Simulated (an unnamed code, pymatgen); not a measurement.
## What cell gives these lines?

The list is the powder pattern of one crystalline phase, taken with neutrons of λ = 1.1545 Å. It contains Pb, Ca, S and O. Its calculated density is 4.30 g/cm³.

Simulated with pymatgen: kinematic powder neutron diffraction, constant wavelength, bound coherent scattering lengths of natural elements, Lorentz factor 1/(sin² θ cos θ), nuclear scattering alone; no thermal factor. Listed are lines of intensity 0.1 or more between 2° and 35°, the first 20.

| 2θ (°) | I |
| --- | --- |
| 8.340 | 22.7 |
| 12.030 | 0.4 |
| 16.725 | 4.9 |
| 17.116 | 4.0 |
| 19.067 | 4.5 |
| 20.652 | 7.1 |
| 20.973 | 7.7 |
| 22.605 | 2.2 |
| 24.019 | 98.4 |
| 24.195 | 50.0 |
| 25.201 | 0.5 |
| 25.633 | 5.0 |
| 26.944 | 0.6 |
| 28.011 | 2.9 |
| 29.558 | 3.2 |
| 29.788 | 2.8 |
| 30.623 | 5.7 |
| 30.986 | 3.6 |
| 33.010 | 1.1 |
| 33.820 | 23.4 |

Find the lattice, the cell and the symmetry.

The lines index on orthorhombic axes, where 1/d² = h²/a² + k²/b² + l²/c². Least squares over the listed lines gives 1/a² = 0.066455, 1/b² = 0.032952 and 1/c² = 0.015869 Å⁻².

```
2θ (°)  1/d² obs  hkl  1/d² calc
 8.340   0.01587  001    0.01587
12.030   0.03295  010    0.03295
16.725   0.06348  002    0.06347
17.116   0.06646  100    0.06645
19.067   0.08232  101    0.08232
20.652   0.09642  012    0.09643
20.973   0.09941  110    0.09941
22.605   0.11528  111    0.11528
24.019   0.12993  102    0.12993
24.195   0.13181  020    0.13181
25.201   0.14282  003    0.14282
25.633   0.14768  021    0.14768
26.944   0.16288  112    0.16288
28.011   0.17577  013    0.17577
29.558   0.19528  022    0.19528
29.788   0.19826  120    0.19826
30.623   0.20927  103    0.20927
30.986   0.21413  121    0.21413
33.010   0.24222  113    0.24223
33.820   0.25390  004    0.25390
```

Cell: a = 3.8792 Å, b = 5.5088 Å, c = 7.9383 Å; volume 169.6 Å³. The axes may be named in another order, which changes the symbols below.

In the true structure no condition holds for general hkl: the lattice is primitive. The space group sets no further condition on zones or rows. Absences alone leave P222, P2mm, Pm2m, Pmm2 and Pmmm; intensities must choose among them.

The cell's mass is ρV/1.6605 = 440 u, which 1 × Ca3PbS3O (439.63 u each) matches.

Structure used (Ca3PbS3O, Pmmm (no. 47)):

| site | atom | x | y | z |
| --- | --- | --- | --- | --- |
| 1a | Pb | 0 | 0 | 0 |
| 2t | Ca | 1/2 | 1/2 | 0.7773 |
| 1c | Ca | 0 | 0 | 1/2 |
| 2s | S | 1/2 | 0 | 0.2591 |
| 1g | S | 0 | 1/2 | 1/2 |
| 1e | O | 0 | 1/2 | 0 |

The structure is made up (other elements in a known structure type) and was relaxed with DFT (PBEsol) in that symmetry; it need not be stable.

What the underlying runs cost (Ca3PbS3O), all on 4 threads of Intel Xeon at 2.60GHz (Ice Lake), shared host:

| program | run | level | atoms | k-mesh | cutoff | wall time |
| --- | --- | --- | --- | --- | --- | --- |
| pymatgen | neutron powder pattern | – | – | – | – | 1.3 s |
| unnamed code | cell relaxation | PBEsol | 8 | 7×5×4 | 420 eV | 26 s |

[Logs are printed without paths, hosts, clocks, repeated set-up lines and the standing remarks that a program may print on its own settings, such as how far it seeks lower states.]

[A formula made up here can match a known compound.]
